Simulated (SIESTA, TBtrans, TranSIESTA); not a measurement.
**Sb chain with an S atom on top of one atom: electron transport**

Wanted: T(E) and the current-voltage curve of Sb chain with an S atom on top of one atom. The current runs along the third cell vector; the first and last atoms are layers of the leads.

Program: SIESTA 5.4.2, TranSIESTA 5.4.2 and TBtrans 5.4.2. Level of theory: PBEsol, numerical atomic orbitals (DZP), PseudoDojo norm-conserving files converted to PSML; Green functions with half-infinite leads, in the first sound run; inputs show where later runs differ. Results are calculated unless marked as measured.

**1. Starting point**

The cell holds 12 atoms: 11 Sb and 1 S. Its edges and angles: a = 9.000 Å, b = 9.000 Å, c = 30.250 Å, α = 90.0°, β = 90.0°, γ = 90.0°. Regions: left electrode layer, 3 atoms (3 Sb); scattering region, 6 atoms (5 Sb and 1 S); right electrode layer, 3 atoms (3 Sb). Vacuum lies along a and b. The structure's axis is c.

Structure file:

```xyz
12
Lattice="9.0000 0.0000 0.0000 0.0000 9.0000 0.0000 0.0000 0.0000 30.2500" Properties=species:S:1:pos:R:3
Sb    4.5000    4.5000    1.3750
Sb    4.5000    4.5000    4.1250
Sb    4.5000    4.5000    6.8750
Sb    4.5000    4.5000    9.6250
Sb    4.5000    4.5000   12.3750
Sb    4.5000    4.5000   15.1250
S     6.7273    4.5000   15.1250
Sb    4.5000    4.5000   17.8750
Sb    4.5000    4.5000   20.6250
Sb    4.5000    4.5000   23.3750
Sb    4.5000    4.5000   26.1250
Sb    4.5000    4.5000   28.8750
```

**2. Bulk run of the lead**

First the electrode alone: a periodic run of one principal layer, saved for the self-energies. Its Fermi level is the reference for all that follows.

File ELEC.fdf:

```
SystemLabel ELEC
NumberOfAtoms 3
NumberOfSpecies 2
%block ChemicalSpeciesLabel
  1 51 Sb
  2 16 S
%endblock ChemicalSpeciesLabel
LatticeConstant 1.0 Ang
%block LatticeVectors
  9.000000 0.000000 0.000000
  0.000000 9.000000 0.000000
  0.000000 0.000000 8.250000
%endblock LatticeVectors
AtomicCoordinatesFormat Ang
%block AtomicCoordinatesAndAtomicSpecies
  4.500000 4.500000 1.375000 1
  4.500000 4.500000 4.125000 1
  4.500000 4.500000 6.875000 1
%endblock AtomicCoordinatesAndAtomicSpecies
XC.Functional GGA
XC.Authors PBEsol
PAO.BasisSize DZP
PAO.EnergyShift 0.01 Ry
PAO.SplitNorm 0.15
Mesh.Cutoff 250 Ry
ElectronicTemperature 300 K
Spin non-polarized
MaxSCFIterations 200
SCF.MustConverge true
SCF.DM.Tolerance 0.0001
SCF.H.Tolerance 0.001 eV
SCF.Mixer.Method Pulay
SCF.Mixer.Weight 0.1
SCF.Mixer.History 10
WriteMullikenPop 1
%block kgrid.MonkhorstPack
  1 0 0 0.0
  0 1 0 0.0
  0 0 38 0.0
%endblock kgrid.MonkhorstPack
Diag.ParallelOverK true
TS.HS.Save true
```

Run with:

```console
$ OMP_NUM_THREADS=1 mpirun -n 2 siesta ELEC.fdf > main.lead.out
```

What it wrote:

```text
[set-up: chosen lines alone; mixer, timer, moment and ruler lines and repeats of a warning are left out throughout]
                           *  WELCOME TO SIESTA  *
reinit: Reading from file ELEC.fdf
reinit: System Label: ELEC
Semicore shell(s) with 10 electrons included in the valence for Sb
%block PAO.Basis                 # Define Basis set
# WARNING: This information might be incomplete!
Sb                    4                    # Species label, number of l-shells
 n=5   0   2                         # n, l, Nzeta
   5.296      3.820
   1.000      1.000
 n=5   1   2                         # n, l, Nzeta
   6.776      4.962
   1.000      1.000
 n=4   2   1                         # n, l, Nzeta
   3.101
   1.000
 n=5   2   1                         # n, l, Nzeta
   6.776
   1.000
S                     2                    # Species label, number of l-shells
 n=3   0   2                         # n, l, Nzeta
   4.449      3.088
   1.000      1.000
 n=3   1   2 P   1                   # n, l, Nzeta, Polarization, NzetaPol
   5.490      3.843
   1.000      1.000
%endblock PAO.Basis
siesta: System type = chain
initatomlists: Number of atoms, orbitals, and projectors:      3    54    54
redata: Spin configuration                          = none
redata: Mesh Cutoff                                 =   250.0000 Ry
redata: Max. number of SCF Iter                     =      200
Total number of electrons:    45.000000
siesta: k-grid: Number of k-points = 20
Attempting to read DM from file... Failed...
InitMesh: MESH = 90 x 90 x 80 = 648000
InitMesh: Mesh cutoff (required, used) =   250.000   259.881 Ry
[...]
iscf     Eharris(eV)        E_KS(eV)     FreeEng(eV)     dDmax    Ef(eV) dHmax(eV)
   scf:    1    -7405.923476    -7402.451937    -7402.458316  0.721962 -3.729100  3.221236
   scf:    2    -7402.568677    -7402.511030    -7402.516534  0.021684 -3.830430  2.759988
   scf:    3    -7402.760051    -7402.655002    -7402.661793  0.111758 -4.391186  0.177958
   scf:    4    -7402.653636    -7402.654763    -7402.661216  0.015548 -4.449903  0.239974
   scf:    5    -7402.656455    -7402.655947    -7402.662812  0.013713 -4.359437  0.015973
   scf:    6    -7402.655946    -7402.655946    -7402.662811  0.000026 -4.359292  0.016561
   scf:    7    -7402.656011    -7402.655982    -7402.662832  0.001269 -4.363861  0.000732
   scf:    8    -7402.655989    -7402.655986    -7402.662832  0.000243 -4.364636  0.003305
mix: Pulay -- inversion failed, > SVD [rank/size] 5 / 7
   scf:    9    -7402.655985    -7402.655985    -7402.662832  0.000027 -4.364530  0.002870
   scf:   10    -7402.655985    -7402.655985    -7402.662832  0.000023 -4.364434  0.002517
   scf:   11    -7402.655985    -7402.655985    -7402.662832  0.000019 -4.364353  0.002219
   scf:   12    -7402.655984    -7402.655984    -7402.662832  0.000064 -4.364050  0.001130
   scf:   13    -7402.655981    -7402.655983    -7402.662832  0.000086 -4.363757  0.000052
SCF Convergence by DM+H criterion
max |DM_out - DM_in|         :     0.0000857426
max |H_out - H_in|      (eV) :     0.0000515193
SCF cycle converged after 13 iterations
[...]
siesta: E_KS(eV) =            -7402.6560
[...]
Max    0.000014    constrained
[...]
siesta: Final energy (eV):
siesta:  Band Struct. =   -1114.966681
siesta:       Kinetic =    4338.830625
siesta:       Hartree =    4809.914660
siesta:         Edftu =       0.000000
siesta:       Eso     =       0.000000
siesta:    Ext. field =       0.000000
siesta:         Exch. =   -1720.532742
siesta:         Corr. =    -112.588688
siesta:     Bulk bias =       0.000000
siesta:   Exch.-corr. =   -1833.121430
siesta:  Ion-electron =  -13950.057767
siesta:       Ion-ion =    -768.222070
siesta:       Ekinion =       0.000000
siesta: D3 dispersion =       0.000000
siesta:         Total =   -7402.655983
siesta:         Fermi =      -4.363757
[...]
WARNING: BASIS_ENTHALPY and BASIS_HARRIS_ENTHALPY files are deprecated. They will be removed in future releases.
[...]
Mulliken Atomic Populations:
Atom #   charge [q] valence [e]  Species
     1     0.000026   14.999974  Sb
     2    -0.000053   15.000053  Sb
     3     0.000026   14.999974  Sb
--------------------
 Total     0.000000
[...]
Job completed
Job completed
```

The job ended after 6.4 s (2 MPI ranks of Arm Neoverse V1, shared host; peak memory 0.41 GiB).

Numbers from this step:

```
free energy                                    : -7402.6628 eV
Fermi energy                                   : -4.364 eV
orbitals                                       : 54
largest coupling past the next principal layer : 0 eV
```

SIESTA lists orbital radii in bohr. The longest on the lead's atoms, 6.78 bohr, is 3.59 Å, so two such orbitals overlap up to 7.17 Å; the nearest atoms of layers two apart are 11.00 Å apart. The projectors of the pseudopotentials let the Hamiltonian reach a little farther than the overlap.

A principal layer may touch only the next one. The stored Hamiltonian has no element past the next layer.

**3. Self-consistent junction, 0 V, case first run**

This step: PBEsol, numerical atomic orbitals (DZP), PseudoDojo norm-conserving files converted to PSML; open system by non-equilibrium Green functions (TranSIESTA 5.4.2).

Now the junction itself. A periodic cycle gives a start, then the density is found from Green functions with open boundaries, summed on a complex contour that starts below the deepest valence shell.

File DEV.fdf:

```
SystemLabel DEV
NumberOfAtoms 12
NumberOfSpecies 2
%block ChemicalSpeciesLabel
  1 51 Sb
  2 16 S
%endblock ChemicalSpeciesLabel
LatticeConstant 1.0 Ang
%block LatticeVectors
  9.000000 0.000000 0.000000
  0.000000 9.000000 0.000000
  0.000000 0.000000 30.250000
%endblock LatticeVectors
AtomicCoordinatesFormat Ang
%block AtomicCoordinatesAndAtomicSpecies
  4.500000 4.500000 1.375000 1
  4.500000 4.500000 4.125000 1
  4.500000 4.500000 6.875000 1
  4.500000 4.500000 9.625000 1
  4.500000 4.500000 12.375000 1
  4.500000 4.500000 15.125000 1
  6.727300 4.500000 15.125000 2
  4.500000 4.500000 17.875000 1
  4.500000 4.500000 20.625000 1
  4.500000 4.500000 23.375000 1
  4.500000 4.500000 26.125000 1
  4.500000 4.500000 28.875000 1
%endblock AtomicCoordinatesAndAtomicSpecies
XC.Functional GGA
XC.Authors PBEsol
PAO.BasisSize DZP
PAO.EnergyShift 0.01 Ry
PAO.SplitNorm 0.15
Mesh.Cutoff 250 Ry
ElectronicTemperature 300 K
Spin non-polarized
MaxSCFIterations 200
SCF.MustConverge true
SCF.DM.Tolerance 0.002
SCF.H.Tolerance 0.03 eV
TS.SCF.DM.Tolerance 0.0001
TS.SCF.H.Tolerance 2.205e-04 Ry
SCF.Mixer.Method Pulay
SCF.Mixer.Weight 0.1
SCF.Mixer.History 10
WriteMullikenPop 1
%block kgrid.MonkhorstPack
  1 0 0 0.0
  0 1 0 0.0
  0 0 5 0.0
%endblock kgrid.MonkhorstPack
%block TS.Elecs
  Left
  Right
%endblock TS.Elecs
%block TS.Elec.Left
  HS ELEC.TSHS
  chemical-potential Left
  semi-inf-direction -A3
  electrode-position 1
  bulk true
  Eta 0.0001 eV
  Out-of-core true
  tbt.Out-of-core false
%endblock TS.Elec.Left
%block TS.Elec.Right
  HS ELEC.TSHS
  chemical-potential Right
  semi-inf-direction +A3
  electrode-position end -1
  bulk true
  Eta 0.0001 eV
  Out-of-core true
  tbt.Out-of-core false
%endblock TS.Elec.Right
%block TS.ChemPots
  Left
  Right
%endblock TS.ChemPots
%block TS.ChemPot.Left
  mu V/2
  contour.eq
    begin
      C-Left
      T-Left
    end
%endblock TS.ChemPot.Left
%block TS.Contour.C-Left
  part circle
  from -50.0 eV + V/2 to -10 kT + V/2
  points 25
  method g-legendre
%endblock TS.Contour.C-Left
%block TS.Contour.T-Left
  part tail
  from prev to inf
  points 10
  method g-fermi
%endblock TS.Contour.T-Left
%block TS.ChemPot.Right
  mu -V/2
  contour.eq
    begin
      C-Right
      T-Right
    end
%endblock TS.ChemPot.Right
%block TS.Contour.C-Right
  part circle
  from -50.0 eV - V/2 to -10 kT - V/2
  points 25
  method g-legendre
%endblock TS.Contour.C-Right
%block TS.Contour.T-Right
  part tail
  from prev to inf
  points 10
  method g-fermi
%endblock TS.Contour.T-Right
TS.Elecs.Neglect.Principal true
TS.Contours.Eq.Pole 2.5 eV
%block TS.Contours.nEq
  neq
%endblock TS.Contours.nEq
%block TS.Contour.nEq.neq
  part line
  from -|V|/2 - 5 kT to |V|/2 + 5 kT
  delta 0.02 eV
  method mid-rule
%endblock TS.Contour.nEq.neq
SaveElectrostaticPotential true
DM.UseSaveDM true
SolutionMethod transiesta
TS.Voltage 0 eV
TS.SCF.dQ.Converge false
TS.Contours.nEq.Eta 0.005 eV
```

Run with:

```console
$ OMP_NUM_THREADS=1 mpirun -n 2 siesta DEV.fdf > main.scf0.out
```

What it wrote:

```text
[set-up: chosen lines alone; mixer, timer, moment and ruler lines and repeats of a warning are left out throughout]
                           *  WELCOME TO SIESTA  *
reinit: Reading from file DEV.fdf
reinit: System Label: DEV
Semicore shell(s) with 10 electrons included in the valence for Sb
# WARNING: This information might be incomplete!
siesta: System type = chain
initatomlists: Number of atoms, orbitals, and projectors:     12   211   216
redata: Spin configuration                          = none
redata: Mesh Cutoff                                 =   250.0000 Ry
redata: Max. number of SCF Iter                     =      200
Total number of electrons:   171.000000
siesta: k-grid: Number of k-points = 3
ts: Voltage                                         =    0.0000 Volts
ts: Electronic temperature                          =  300.000000 K
ts: Solution method                                 =    BTD
ts:           >> Electrodes <<
ts: >> Left
ts:   Semi-infinite direction for electrode         = negative wrt. E3
ts:   Chemical shift                                =    0.000000 eV
ts:   Electronic temperature                        =  300.000000 K
ts:   Bulk H, S in electrode region                 =    T
ts: >> Right
ts:   Semi-infinite direction for electrode         = positive wrt. E3
ts:   Chemical shift                                =    0.000000 eV
ts:   Electronic temperature                        =  300.000000 K
ts:   Bulk H, S in electrode region                 =    T
ts:            >> Residual contour <<
ts:    Number of poles                              =   16
ts:          >> Equilibrium contour <<
 Left principal cell is perfect!
 Right principal cell is perfect!
Attempting to read DM, EDM from TSDE file... Failed...
Attempting to read DM from file... Failed...
transiesta: Initialization run using siesta
InitMesh: MESH = 90 x 90 x 288 = 2332800
InitMesh: Mesh cutoff (required, used) =   250.000   250.516 Ry
[...]
iscf     Eharris(eV)        E_KS(eV)     FreeEng(eV)     dDmax    Ef(eV) dHmax(eV)
   scf:    1   -27445.767747   -27438.885446   -27438.928540  0.776109 -3.759702  6.932292
   scf:    2   -27440.786837   -27440.337423   -27440.372796  0.117375 -3.788767  7.324954
   scf:    3   -27440.991006   -27440.705653   -27440.740134  0.016922 -3.836790  5.504066
   scf:    4   -27440.628286   -27441.204517   -27441.225491  0.235644 -4.030096  5.112345
   scf:    5   -27441.712530   -27441.628988   -27441.654835  0.119719 -4.095994  2.069098
   scf:    6   -27437.651453   -27440.308699   -27440.325259  0.286610 -4.228068  8.495069
   scf:    7   -27438.923230   -27441.292727   -27441.320895  0.363172 -4.433673  4.841568
   scf:    8   -27441.904091   -27441.797301   -27441.819698  0.126913 -4.421571  0.416000
   scf:    9   -27441.787436   -27441.798628   -27441.820377  0.018925 -4.409104  0.382603
   scf:   10   -27441.729715   -27441.782316   -27441.805794  0.040716 -4.410580  0.959774
   scf:   11   -27441.807316   -27441.796944   -27441.819898  0.012335 -4.402455  0.488217
   scf:   12   -27441.787222   -27441.799465   -27441.821483  0.023691 -4.390223  0.391977
   scf:   13   -27441.803169   -27441.802323   -27441.824685  0.008672 -4.390962  0.071379
   scf:   14   -27441.801689   -27441.802187   -27441.824714  0.003860 -4.391328  0.062641
   scf:   15   -27441.802423   -27441.802326   -27441.824794  0.001368 -4.391264  0.017261
SCF Convergence by DM+H criterion
max |DM_out - DM_in|         :     0.0013678619
max |H_out - H_in|      (eV) :     0.0172609384
SCF cycle converged after 15 iterations
[...]
*  WELCOME TO TRANSIESTA  *
[...]
transiesta: Charge distribution, target =    171.00000
Total charge                  [Q]  :    171.00000
Device                        [D]  :     80.00973
Left                          [E1] :    44.02053
Left                 / device [C1] :     0.98421
Right                         [E2] :    44.02052
Right                / device [C2] :     0.98421
Other                         [O]  :      0.98081
Excess charge                [dQ]  : -2.55795E-13
ts-q:         D        E1        C1        E2        C2         dQ
ts-q:    80.103    44.021     0.981    44.021     0.981  0.870E-01
[...]
iscf     Eharris(eV)        E_KS(eV)     FreeEng(eV)     dDmax    Ef(eV) dHmax(eV)
ts-scf:    1   -32992.906812   -32992.430057   -32992.430057  0.035772 -4.391264  0.615402
ts-q:    79.872    44.021     0.964    44.021     0.964 -0.179E+00
ts-scf:    2   -32989.142415   -32990.883688   -32990.883688  0.038154 -4.391264  1.107088
ts-q:    80.031    44.021     0.975    44.021     0.975  0.184E-02
ts-scf:    3   -32992.937613   -32991.928477   -32991.928477  0.023186 -4.391264  0.064483
ts-q:    80.027    44.021     0.975    44.021     0.975 -0.103E-02
ts-scf:    4   -32991.928892   -32991.928794   -32991.928794  0.002328 -4.391264  0.014530
ts-q:    80.027    44.021     0.976    44.021     0.976 -0.371E-03
ts-scf:    5   -32991.939342   -32991.934062   -32991.934062  0.000737 -4.391264  0.012624
ts-q:    80.026    44.021     0.976    44.021     0.976 -0.200E-03
ts-scf:    6   -32991.943070   -32991.938568   -32991.938568  0.000773 -4.391264  0.006086
ts-q:    80.026    44.021     0.976    44.021     0.976 -0.207E-03
ts-scf:    7   -32991.936268   -32991.937419   -32991.937419  0.000167 -4.391264  0.003999
ts-q:    80.027    44.021     0.976    44.021     0.976 -0.208E-03
ts-scf:    8   -32991.918965   -32991.928193   -32991.928193  0.000644 -4.391264  0.002109
ts-q:    80.027    44.021     0.976    44.021     0.976  0.379E-03
ts-scf:    9   -32991.937423   -32991.932797   -32991.932797  0.000195 -4.391264  0.004697
ts-q:    80.026    44.021     0.976    44.021     0.976 -0.235E-03
ts-scf:   10   -32991.922368   -32991.927595   -32991.927595  0.000205 -4.391264  0.003470
ts-q:    80.027    44.021     0.976    44.021     0.976  0.126E-03
ts-scf:   11   -32991.933317   -32991.930449   -32991.930449  0.000108 -4.391264  0.001099
ts-q:    80.027    44.021     0.976    44.021     0.976  0.594E-04
ts-scf:   12   -32991.929354   -32991.929903   -32991.929903  0.000025 -4.391264  0.000271
SCF Convergence by DM+H criterion
max |DM_out - DM_in|         :     0.0000247670
max |H_out - H_in|      (eV) :     0.0002708070
     Q(TS) - Q(dev)          :     0.0000594467
SCF cycle converged after 12 iterations
[...]
siesta: E_KS(eV) =           -27441.8023
[...]
Max    1.859231    constrained
[...]
Max    1.859231    constrained
[...]
transiesta: Charge distribution, target =    171.00000
Total charge                  [Q]  :    171.00006
Device                        [D]  :     80.02657
Left                          [E1] :    44.02053
Left                 / device [C1] :     0.97582
Right                         [E2] :    44.02052
Right                / device [C2] :     0.97582
Other                         [O]  :      0.98081
Excess charge                [dQ]  :  5.94467E-05
[...]
siesta: Final energy (eV):
siesta:  Band Struct. =   -4168.063211
siesta:       Kinetic =   16017.251563
siesta:       Hartree =   18047.372145
siesta:         Edftu =       0.000000
siesta:       Eso     =       0.000000
siesta:    Ext. field =       0.000000
siesta:         Exch. =   -6386.584874
siesta:         Corr. =    -421.346297
siesta:     Bulk bias =       0.000000
siesta:   Exch.-corr. =   -6807.931171
siesta:  Ion-electron =  -52076.952752
siesta:       Ion-ion =   -2621.542107
siesta:       Ekinion =       0.000000
siesta: D3 dispersion =       0.000000
siesta:         Total =  -27441.802322
ts:         E-dN  =       0.000000
ts:     Band Stru =   -1944.880605
ts:       Kinetic =    7344.339466
ts:      Ion-elec =  -48954.168237
ts:         Total =  -32991.929903
siesta:         Fermi =      -4.391264
siesta: Atomic forces (eV/Ang):
siesta:      1    0.006259   -0.000000    0.188371
siesta:      2   -0.020543    0.000000   -0.099507
siesta:      3    0.005148    0.000000   -0.121764
siesta:      4   -0.020089   -0.000000    0.529730
siesta:      5    0.182973    0.000000   -1.561182
siesta:      6   -1.859231    0.000000    0.000001
siesta:      7    1.554829    0.000000    0.000001
siesta:      8    0.182973   -0.000000    1.561181
siesta:      9   -0.020089    0.000000   -0.529721
siesta:     10    0.005148   -0.000000    0.121778
siesta:     11   -0.020543   -0.000000    0.099502
siesta:     12    0.006259   -0.000000   -0.188389
siesta: ----------------------------------------
siesta:    Tot    0.003093   -0.000000    0.000000
[...]
WARNING: BASIS_ENTHALPY and BASIS_HARRIS_ENTHALPY files are deprecated. They will be removed in future releases.
[...]
Mulliken Atomic Populations:
Atom #   charge [q] valence [e]  Species
     1    -0.001525   15.001525  Sb
     2     0.006579   14.993421  Sb
     3    -0.003891   15.003891  Sb
     4     0.002729   14.997271  Sb
     5     0.030243   14.969757  Sb
     6     0.049700   14.950300  Sb
     7    -0.118028    6.118028  S
     8     0.030243   14.969757  Sb
     9     0.002727   14.997273  Sb
    10    -0.003890   15.003890  Sb
    11     0.006581   14.993419  Sb
    12    -0.001525   15.001525  Sb
--------------------
 Total    -0.000059
[...]
dhscf: Vacuum level (max, mean) =    0.250418    0.042900 eV
[...]
Job completed
Job completed
```

Wall time 37 s (2 MPI ranks); peak memory 0.68 GiB.

This step gave:

* orbitals: 211
* excess charge of the open region: 5.94e-5 e

The open region is not held to a fixed charge; it ends 5.9e-5 electron over neutrality, which is small. The largest force on an atom between the electrode layers and over 3 Å from them is 1.9 eV/Å, so this geometry lies well off its minimum at this level.

(Part 1 of 4 ends here.)

[Logs are printed without paths, hosts, clocks, repeated set-up lines and the standing remarks that a program may print on its own settings, such as how far it seeks lower states.]

[Hosts, paths, dates, database ids (printed as entryN), source tags and the programs' standing remarks are cut or masked in the printed files.]

[The hand estimate by Mott's formula is printed only where it lies within 25 % of the full integral.]
